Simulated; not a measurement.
# A breaking trace: apex to apex contact, between Al (111) faces with pyramids, part 5 of 8

Aim: conductance and force as the electrodes are drawn apart.

DFT PBE, plane waves, PAW; relaxation of a junction, electrodes held but for their tips (the session's first sound run).

So far, conductance of the junction (G₀): step 3 (transmission, displacement 0 Å) 0.969; step 5 (displacement 0.3 Å) 1.03; step 7 (displacement 0.6 Å) 0.990.

### Step 9. The open system, displacement 0.9 Å

This step: DFT PBE, plane waves, PAW; transmission of a junction between electrodes.

The transmission is computed for this geometry in the same way.

input.yaml

```yaml
crystal:
  lattice:
    - [8.570134188, 0.0, 0.0]
    - [4.285067094, 7.4219539206, 0.0]
    - [0.0, 0.0, 24.1369467319]
  atoms:
    - { symbol: Al, position: [0.722222222, 0.722222222, 0.0] }
    - { symbol: Al, position: [0.722222222, 0.055555556, 0.0] }
    - { symbol: Al, position: [0.722222222, 0.388888889, 0.0] }
    - { symbol: Al, position: [0.055555556, 0.722222222, 0.0] }
    - { symbol: Al, position: [0.0555555557, 0.0555555557, 0.0] }
    - { symbol: Al, position: [0.0555555557, 0.3888888887, 0.0] }
    - { symbol: Al, position: [0.388888889, 0.722222222, 0.0] }
    - { symbol: Al, position: [0.3888888887, 0.0555555557, 0.0] }
    - { symbol: Al, position: [0.388888889, 0.388888889, 0.0] }
    - { symbol: Al, position: [0.8333333333, 0.8333333333, 0.09663588] }
    - { symbol: Al, position: [0.833333333, 0.166666667, 0.09663588] }
    - { symbol: Al, position: [0.833333333, 0.5, 0.09663588] }
    - { symbol: Al, position: [0.166666667, 0.833333333, 0.09663588] }
    - { symbol: Al, position: [0.1666666667, 0.1666666667, 0.09663588] }
    - { symbol: Al, position: [0.166666667, 0.5, 0.09663588] }
    - { symbol: Al, position: [0.5, 0.833333333, 0.09663588] }
    - { symbol: Al, position: [0.5, 0.166666667, 0.09663588] }
    - { symbol: Al, position: [0.5, 0.5, 0.09663588] }
    - { symbol: Al, position: [0.9444444443, 0.9444444443, 0.19327176] }
    - { symbol: Al, position: [0.944444444, 0.277777778, 0.19327176] }
    - { symbol: Al, position: [0.9444444443, 0.6111111113, 0.19327176] }
    - { symbol: Al, position: [0.277777778, 0.944444444, 0.19327176] }
    - { symbol: Al, position: [0.277777778, 0.277777778, 0.19327176] }
    - { symbol: Al, position: [0.277777778, 0.611111111, 0.19327176] }
    - { symbol: Al, position: [0.6111111113, 0.9444444443, 0.19327176] }
    - { symbol: Al, position: [0.611111111, 0.277777778, 0.19327176] }
    - { symbol: Al, position: [0.611111111, 0.611111111, 0.19327176] }
    - { symbol: Al, position: [0.3874007456, 0.3874007456, 0.2827688795] }
    - { symbol: Al, position: [0.7251985088, 0.3874007456, 0.2827688795] }
    - { symbol: Al, position: [0.3874007456, 0.7251985088, 0.2827688795] }
    - { symbol: Al, position: [0.5, 0.5, 0.3688940277] }
    - { symbol: Al, position: [0.5, 0.5, 0.5344700923] }
    - { symbol: Al, position: [0.6125992544, 0.6125992544, 0.6205952405] }
    - { symbol: Al, position: [0.2748014912, 0.6125992544, 0.6205952405] }
    - { symbol: Al, position: [0.6125992544, 0.2748014912, 0.6205952405] }
    - { symbol: Al, position: [0.388888889, 0.388888889, 0.71009236] }
    - { symbol: Al, position: [0.388888889, 0.722222222, 0.71009236] }
    - { symbol: Al, position: [0.3888888887, 0.0555555557, 0.71009236] }
    - { symbol: Al, position: [0.722222222, 0.388888889, 0.71009236] }
    - { symbol: Al, position: [0.722222222, 0.722222222, 0.71009236] }
    - { symbol: Al, position: [0.722222222, 0.055555556, 0.71009236] }
    - { symbol: Al, position: [0.0555555557, 0.3888888887, 0.71009236] }
    - { symbol: Al, position: [0.055555556, 0.722222222, 0.71009236] }
    - { symbol: Al, position: [0.0555555557, 0.0555555557, 0.71009236] }
    - { symbol: Al, position: [0.5, 0.5, 0.80672824] }
    - { symbol: Al, position: [0.5, 0.833333333, 0.80672824] }
    - { symbol: Al, position: [0.5, 0.166666667, 0.80672824] }
    - { symbol: Al, position: [0.833333333, 0.5, 0.80672824] }
    - { symbol: Al, position: [0.8333333333, 0.8333333333, 0.80672824] }
    - { symbol: Al, position: [0.833333333, 0.166666667, 0.80672824] }
    - { symbol: Al, position: [0.166666667, 0.5, 0.80672824] }
    - { symbol: Al, position: [0.166666667, 0.833333333, 0.80672824] }
    - { symbol: Al, position: [0.1666666667, 0.1666666667, 0.80672824] }
    - { symbol: Al, position: [0.611111111, 0.611111111, 0.90336412] }
    - { symbol: Al, position: [0.6111111113, 0.9444444443, 0.90336412] }
    - { symbol: Al, position: [0.611111111, 0.277777778, 0.90336412] }
    - { symbol: Al, position: [0.9444444443, 0.6111111113, 0.90336412] }
    - { symbol: Al, position: [0.9444444443, 0.9444444443, 0.90336412] }
    - { symbol: Al, position: [0.944444444, 0.277777778, 0.90336412] }
    - { symbol: Al, position: [0.277777778, 0.611111111, 0.90336412] }
    - { symbol: Al, position: [0.277777778, 0.944444444, 0.90336412] }
    - { symbol: Al, position: [0.277777778, 0.277777778, 0.90336412] }
kpoints:
  mp_grid: { grid: [4, 4, 1] }
scf:
  occupations: { method: fermi_dirac, width: 0.1 }
hamiltonian:
  xc: pbe
output:
  transmission:
    leads: [[53, 0]]
    e_range: [-0.42, 0.42]
    de: 0.035
    kmesh: [4, 4]
  write_potential: true
  write_density: true
  volumetric_format: npy
```

Launch:

```
dft run input.yaml --threads 16 --pin off --max-ram 61440MiB --backend cuda --events-out ev --progress --plain --runs-dir out --max-vram 78GiB
```

Numbers of over 12 decimals in the logs are rounded to 6 here.

What it wrote:

```text
[...]
Crystal: 62 atoms, lattice volume = 1535.282 Å³
Basis set: ecut = 420 eV, 30015 PW (Γ)
Bands: 155, of which v1, the nominal top of the filled ones, is band 93 counted from 1 (92 counted from 0)
Symmetry: 12 space group operations
[...]
k-points: 4 of 16
[...]
SCF converged after 7 iterations
[...]
--- Transmission ---
  basis      : 559 plane waves across, 30 finite elements along
  points     : 4, standing for a mesh of 4 x 4
  on the GPU : 4 of these points
[...]
filled         : 15.7 meV over the level at which it is neutral
    channels       : 1.206250e1 a spin
[...]
junction   : crystal 0 to crystal 0, -0.47 to 21.34 Å
    transmission   : 8.254177e-1 a spin
[...]
resistance     : 9.2575e-3 Ω µm² beyond half of each lead's own
```

The job ended after 37 s (1 × NVIDIA GB200 with 16 threads of Arm Neoverse V2, shared host; peak memory 4.6 GiB).

Table of transmission, one spin by energy, zero at the Fermi level:

energy (eV), transmission, one spin and a bar from the least value:
```
   -0.420      0.889 ##############################
   -0.385      0.883 #############################
   -0.350      0.878 ############################
   -0.315      0.876 ############################
   -0.245      0.871 ###########################
   -0.210      0.855 ########################
   -0.175      0.854 ########################
   -0.140      0.842 ######################
   -0.105      0.865 ##########################
   -0.070      0.850 #######################
   -0.035      0.840 #####################
    0.000      0.825 ###################
    0.035      0.813 ################
    0.070      0.796 #############
    0.105      0.777 ##########
    0.140      0.761 #######
    0.175      0.748 #####
    0.210      0.754 ######
    0.245      0.754 ######
    0.315      0.766 ########
    0.350      0.749 #####
    0.385      0.732 ##
    0.420      0.722
```

The conductance is 0.826 G₀. The conductance is 0.83 times that of the last run that gave one. The lead's Hamiltonian steps by 34.3 meV, which the program calls too much for a lead. The largest term of the program's error estimate is 17 %, from the k-mesh.

### Step 10. Relaxation of the scattering region, displacement 1.2 Å

This step: DFT PBE, plane waves, PAW; relaxation of a junction, electrodes held but for their tips.

The electrodes are moved to a displacement of 1.2 Å, starting from the last relaxed geometry, with the added length put in thirds behind each tip atom and into one gap between the tips; the free atoms then relax.

The cell differs from the one that the last finished run ended in (c 24.137 → 24.437 Å).

input.yaml

```yaml
crystal:
  lattice:
    - [8.570134188, 0.0, 0.0]
    - [4.285067094, 7.4219539206, 0.0]
    - [0.0, 0.0, 24.4369467319]
  atoms:
    - { symbol: Al, position: [0.722222222, 0.722222222, 0.0] }
    - { symbol: Al, position: [0.722222222, 0.055555556, 0.0] }
    - { symbol: Al, position: [0.722222222, 0.388888889, 0.0] }
    - { symbol: Al, position: [0.055555556, 0.722222222, 0.0] }
    - { symbol: Al, position: [0.055555556, 0.055555556, 0.0] }
    - { symbol: Al, position: [0.055555556, 0.388888889, 0.0] }
    - { symbol: Al, position: [0.388888889, 0.722222222, 0.0] }
    - { symbol: Al, position: [0.388888889, 0.055555556, 0.0] }
    - { symbol: Al, position: [0.388888889, 0.388888889, 0.0] }
    - { symbol: Al, position: [0.833333333, 0.833333333, 0.09544953] }
    - { symbol: Al, position: [0.833333333, 0.166666667, 0.09544953] }
    - { symbol: Al, position: [0.833333333, 0.5, 0.09544953] }
    - { symbol: Al, position: [0.166666667, 0.833333333, 0.09544953] }
    - { symbol: Al, position: [0.166666667, 0.166666667, 0.09544953] }
    - { symbol: Al, position: [0.166666667, 0.5, 0.09544953] }
    - { symbol: Al, position: [0.5, 0.833333333, 0.09544953] }
    - { symbol: Al, position: [0.5, 0.166666667, 0.09544953] }
    - { symbol: Al, position: [0.5, 0.5, 0.09544953] }
    - { symbol: Al, position: [0.944444444, 0.944444444, 0.190899061] }
    - { symbol: Al, position: [0.944444444, 0.277777778, 0.190899061] }
    - { symbol: Al, position: [0.944444444, 0.611111111, 0.190899061] }
    - { symbol: Al, position: [0.277777778, 0.944444444, 0.190899061] }
    - { symbol: Al, position: [0.277777778, 0.277777778, 0.190899061] }
    - { symbol: Al, position: [0.277777778, 0.611111111, 0.190899061] }
    - { symbol: Al, position: [0.611111111, 0.944444444, 0.190899061] }
    - { symbol: Al, position: [0.611111111, 0.277777778, 0.190899061] }
    - { symbol: Al, position: [0.611111111, 0.611111111, 0.190899061] }
    - { symbol: Al, position: [0.387400746, 0.387400746, 0.279297469] }
    - { symbol: Al, position: [0.725198509, 0.387400746, 0.279297469] }
    - { symbol: Al, position: [0.387400746, 0.725198509, 0.279297469] }
    - { symbol: Al, position: [0.5, 0.5, 0.368457467] }
    - { symbol: Al, position: [0.5, 0.5, 0.536093003] }
    - { symbol: Al, position: [0.612599254, 0.612599254, 0.625253] }
    - { symbol: Al, position: [0.274801491, 0.612599254, 0.625253] }
    - { symbol: Al, position: [0.612599254, 0.274801491, 0.625253] }
    - { symbol: Al, position: [0.388888889, 0.388888889, 0.713651409] }
    - { symbol: Al, position: [0.388888889, 0.722222222, 0.713651409] }
    - { symbol: Al, position: [0.388888889, 0.055555556, 0.713651409] }
    - { symbol: Al, position: [0.722222222, 0.388888889, 0.713651409] }
    - { symbol: Al, position: [0.722222222, 0.722222222, 0.713651409] }
    - { symbol: Al, position: [0.722222222, 0.055555556, 0.713651409] }
    - { symbol: Al, position: [0.055555556, 0.388888889, 0.713651409] }
    - { symbol: Al, position: [0.055555556, 0.722222222, 0.713651409] }
    - { symbol: Al, position: [0.055555556, 0.055555556, 0.713651409] }
    - { symbol: Al, position: [0.5, 0.5, 0.809100939] }
    - { symbol: Al, position: [0.5, 0.833333333, 0.809100939] }
    - { symbol: Al, position: [0.5, 0.166666667, 0.809100939] }
    - { symbol: Al, position: [0.833333333, 0.5, 0.809100939] }
    - { symbol: Al, position: [0.833333333, 0.833333333, 0.809100939] }
    - { symbol: Al, position: [0.833333333, 0.166666667, 0.809100939] }
    - { symbol: Al, position: [0.166666667, 0.5, 0.809100939] }
    - { symbol: Al, position: [0.166666667, 0.833333333, 0.809100939] }
    - { symbol: Al, position: [0.166666667, 0.166666667, 0.809100939] }
    - { symbol: Al, position: [0.611111111, 0.611111111, 0.90455047] }
    - { symbol: Al, position: [0.611111111, 0.944444444, 0.90455047] }
    - { symbol: Al, position: [0.611111111, 0.277777778, 0.90455047] }
    - { symbol: Al, position: [0.944444444, 0.611111111, 0.90455047] }
    - { symbol: Al, position: [0.944444444, 0.944444444, 0.90455047] }
    - { symbol: Al, position: [0.944444444, 0.277777778, 0.90455047] }
    - { symbol: Al, position: [0.277777778, 0.611111111, 0.90455047] }
    - { symbol: Al, position: [0.277777778, 0.944444444, 0.90455047] }
    - { symbol: Al, position: [0.277777778, 0.277777778, 0.90455047] }
kpoints:
  mp_grid: { grid: [2, 2, 1] }
scf:
  occupations: { method: fermi_dirac, width: 0.1 }
hamiltonian:
  xc: pbe
relax:
  constraints:
    - { sites: [0, 1, 2, 3, 4, 5, 6, 7, 8, 9, 10, 11, 12, 13, 14, 15, 16, 17, 18, 19, 20, 21, 22, 23, 24, 25, 26, 35, 36, 37, 38, 39, 40, 41, 42, 43, 44, 45, 46, 47, 48, 49, 50, 51, 52, 53, 54, 55, 56, 57, 58, 59, 60, 61] }
  f_tol: 0.05
  max_steps: 45
```

What it wrote:

```text
[...]
Crystal: 62 atoms, lattice volume = 1554.364 Å³
Basis set: ecut = 420 eV, 30435 PW (Γ), exchange–correlation on 120×120×360 points (8 copies of the dense FFT grid, shifted against one another)
Bands: 155, of which v1, the nominal top of the filled ones, is band 93 counted from 1 (92 counted from 0)
Symmetry: 12 space group operations
[...]
k-points: 2 of 4
[...]
- { symbol: Al, position: [0.388889, 0.055556, -1.9354838139901663e-10] }
    - { symbol: Al, position: [0.388889, 0.388889, -1.9354838139901663e-10] }
    - { symbol: Al, position: [0.833333, 0.833333, 0.095450] }
    - { symbol: Al, position: [0.833333, 0.166667, 0.095450] }
    - { symbol: Al, position: [0.833333, 0.500000, 0.095450] }
[...]
- { symbol: Al, position: [0.944444, 0.277778, 0.904550] }
    - { symbol: Al, position: [0.277777778, 0.611111, 0.904550] }
    - { symbol: Al, position: [0.277778, 0.944444, 0.904550] }
    - { symbol: Al, position: [0.277778, 0.277778, 0.904550] }
[key lines of the parts left out:]
SCF converged after 6 iterations
```

Run time: 1.8 s. Hardware: 1 × NVIDIA GB200 with 16 threads; peak memory 1.3 GiB.

The largest force component on a free atom ends at 0.024 eV/Å, under the limit of 0.05. The apex atoms end 4.32 Å apart.

### Step 11. Transmission between the leads, displacement 1.2 Å

This step: DFT PBE, plane waves, PAW; transmission of a junction between electrodes.

The transmission is computed for this geometry in the same way.

input.yaml

```yaml
crystal:
  lattice:
    - [8.570134188, 0.0, 0.0]
    - [4.285067094, 7.4219539206, 0.0]
    - [0.0, 0.0, 24.4369467319]
  atoms:
    - { symbol: Al, position: [0.722222222, 0.722222222, -2.0e-10] }
    - { symbol: Al, position: [0.722222222, 0.055555556, -2.0e-10] }
    - { symbol: Al, position: [0.722222222, 0.388888889, -2.0e-10] }
    - { symbol: Al, position: [0.055555556, 0.722222222, -2.0e-10] }
    - { symbol: Al, position: [0.0555555557, 0.0555555557, -2.0e-10] }
    - { symbol: Al, position: [0.0555555557, 0.3888888887, -2.0e-10] }
    - { symbol: Al, position: [0.388888889, 0.722222222, -2.0e-10] }
    - { symbol: Al, position: [0.3888888887, 0.0555555557, -2.0e-10] }
    - { symbol: Al, position: [0.388888889, 0.388888889, -2.0e-10] }
    - { symbol: Al, position: [0.8333333333, 0.8333333333, 0.0954495303] }
    - { symbol: Al, position: [0.833333333, 0.166666667, 0.0954495303] }
    - { symbol: Al, position: [0.833333333, 0.5, 0.0954495303] }
    - { symbol: Al, position: [0.166666667, 0.833333333, 0.0954495303] }
    - { symbol: Al, position: [0.1666666667, 0.1666666667, 0.0954495303] }
    - { symbol: Al, position: [0.166666667, 0.5, 0.0954495303] }
    - { symbol: Al, position: [0.5, 0.833333333, 0.0954495303] }
    - { symbol: Al, position: [0.5, 0.166666667, 0.0954495303] }
    - { symbol: Al, position: [0.5, 0.5, 0.0954495303] }
    - { symbol: Al, position: [0.9444444443, 0.9444444443, 0.1908990608] }
    - { symbol: Al, position: [0.944444444, 0.277777778, 0.1908990608] }
    - { symbol: Al, position: [0.9444444443, 0.6111111113, 0.1908990608] }
    - { symbol: Al, position: [0.277777778, 0.944444444, 0.1908990608] }
    - { symbol: Al, position: [0.277777778, 0.277777778, 0.1908990608] }
    - { symbol: Al, position: [0.277777778, 0.611111111, 0.1908990608] }
    - { symbol: Al, position: [0.6111111113, 0.9444444443, 0.1908990608] }
    - { symbol: Al, position: [0.611111111, 0.277777778, 0.1908990608] }
    - { symbol: Al, position: [0.611111111, 0.611111111, 0.1908990608] }
    - { symbol: Al, position: [0.3874013959, 0.3874013959, 0.2790793405] }
    - { symbol: Al, position: [0.7251972082, 0.3874013959, 0.2790793405] }
    - { symbol: Al, position: [0.3874013959, 0.7251972082, 0.2790793405] }
    - { symbol: Al, position: [0.5, 0.5, 0.3637896513] }
    - { symbol: Al, position: [0.5, 0.5, 0.5407608183] }
    - { symbol: Al, position: [0.6125986041, 0.6125986041, 0.6254711291] }
    - { symbol: Al, position: [0.2748027918, 0.6125986041, 0.6254711291] }
    - { symbol: Al, position: [0.6125986041, 0.2748027918, 0.6254711291] }
    - { symbol: Al, position: [0.388888889, 0.388888889, 0.7136514088] }
    - { symbol: Al, position: [0.388888889, 0.722222222, 0.7136514088] }
    - { symbol: Al, position: [0.3888888887, 0.0555555557, 0.7136514088] }
    - { symbol: Al, position: [0.722222222, 0.388888889, 0.7136514088] }
    - { symbol: Al, position: [0.722222222, 0.722222222, 0.7136514088] }
    - { symbol: Al, position: [0.722222222, 0.055555556, 0.7136514088] }
    - { symbol: Al, position: [0.0555555557, 0.3888888887, 0.7136514088] }
    - { symbol: Al, position: [0.055555556, 0.722222222, 0.7136514088] }
    - { symbol: Al, position: [0.0555555557, 0.0555555557, 0.7136514088] }
    - { symbol: Al, position: [0.5, 0.5, 0.8091009393] }
    - { symbol: Al, position: [0.5, 0.833333333, 0.8091009393] }
    - { symbol: Al, position: [0.5, 0.166666667, 0.8091009393] }
    - { symbol: Al, position: [0.833333333, 0.5, 0.8091009393] }
    - { symbol: Al, position: [0.8333333333, 0.8333333333, 0.8091009393] }
    - { symbol: Al, position: [0.833333333, 0.166666667, 0.8091009393] }
    - { symbol: Al, position: [0.166666667, 0.5, 0.8091009393] }
    - { symbol: Al, position: [0.166666667, 0.833333333, 0.8091009393] }
    - { symbol: Al, position: [0.1666666667, 0.1666666667, 0.8091009393] }
    - { symbol: Al, position: [0.611111111, 0.611111111, 0.9045504698] }
    - { symbol: Al, position: [0.6111111113, 0.9444444443, 0.9045504698] }
    - { symbol: Al, position: [0.611111111, 0.277777778, 0.9045504698] }
    - { symbol: Al, position: [0.9444444443, 0.6111111113, 0.9045504698] }
    - { symbol: Al, position: [0.9444444443, 0.9444444443, 0.9045504698] }
    - { symbol: Al, position: [0.944444444, 0.277777778, 0.9045504698] }
    - { symbol: Al, position: [0.277777778, 0.611111111, 0.9045504698] }
    - { symbol: Al, position: [0.277777778, 0.944444444, 0.9045504698] }
    - { symbol: Al, position: [0.277777778, 0.277777778, 0.9045504698] }
kpoints:
  mp_grid: { grid: [4, 4, 1] }
scf:
  occupations: { method: fermi_dirac, width: 0.1 }
hamiltonian:
  xc: pbe
output:
  transmission:
    leads: [[53, 0]]
    e_range: [-0.42, 0.42]
    de: 0.035
    kmesh: [4, 4]
  write_potential: true
  write_density: true
  volumetric_format: npy
```

What it wrote:

```text
[...]
Crystal: 62 atoms, lattice volume = 1554.364 Å³
Basis set: ecut = 420 eV, 30435 PW (Γ)
Bands: 155, of which v1, the nominal top of the filled ones, is band 93 counted from 1 (92 counted from 0)
Symmetry: 12 space group operations
[...]
k-points: 4 of 16
[...]
SCF converged after 7 iterations
[...]
--- Transmission ---
  basis      : 559 plane waves across, 31 finite elements along
  points     : 4, standing for a mesh of 4 x 4
  on the GPU : 4 of these points
[...]
filled         : 13.6 meV over the level at which it is neutral
    channels       : 1.206250e1 a spin
[...]
junction   : crystal 0 to crystal 0, -0.47 to 21.64 Å
    transmission   : 6.077662e-1 a spin
[...]
resistance     : 1.2789e-2 Ω µm² beyond half of each lead's own
```

Run time: 39 s. Hardware: 1 × NVIDIA GB200 with 16 threads; peak memory 4.6 GiB; 5.4 min of CPU time.

Table of transmission, one spin by energy, zero at the Fermi level:

energy (eV), transmission, one spin and a bar from the least value:
```
   -0.420      0.666 ##############################
   -0.385      0.660 #############################
   -0.350      0.655 ############################
   -0.315      0.652 ############################
   -0.280      0.646 ##########################
   -0.245      0.645 ##########################
   -0.210      0.625 #######################
   -0.175      0.625 #######################
   -0.140      0.613 #####################
   -0.105      0.631 ########################
   -0.070      0.634 ########################
   -0.035      0.633 ########################
    0.000      0.608 ####################
    0.035      0.591 #################
    0.070      0.569 #############
    0.105      0.548 #########
    0.140      0.532 ######
    0.175      0.521 #####
    0.210      0.526 #####
    0.245      0.526 #####
    0.280      0.527 ######
    0.315      0.539 ########
    0.350      0.520 ####
    0.385      0.505 ##
    0.420      0.496
```

The conductance is 0.609 G₀. The conductance is 0.74 times that of the last run that gave one. The lead's Hamiltonian steps by 29.6 meV, which the program calls too much for a lead. The largest term of the program's error estimate is 34 %, from the k-mesh.

(Part 5 of 8 ends here.)

[Logs are printed without paths, hosts, clocks, repeated set-up lines and the standing remarks that a program may print on its own settings, such as how far it seeks lower states.]

[Hosts, paths, dates, database ids (printed as entryN), source tags and the programs' standing remarks are cut or masked in the printed files.]
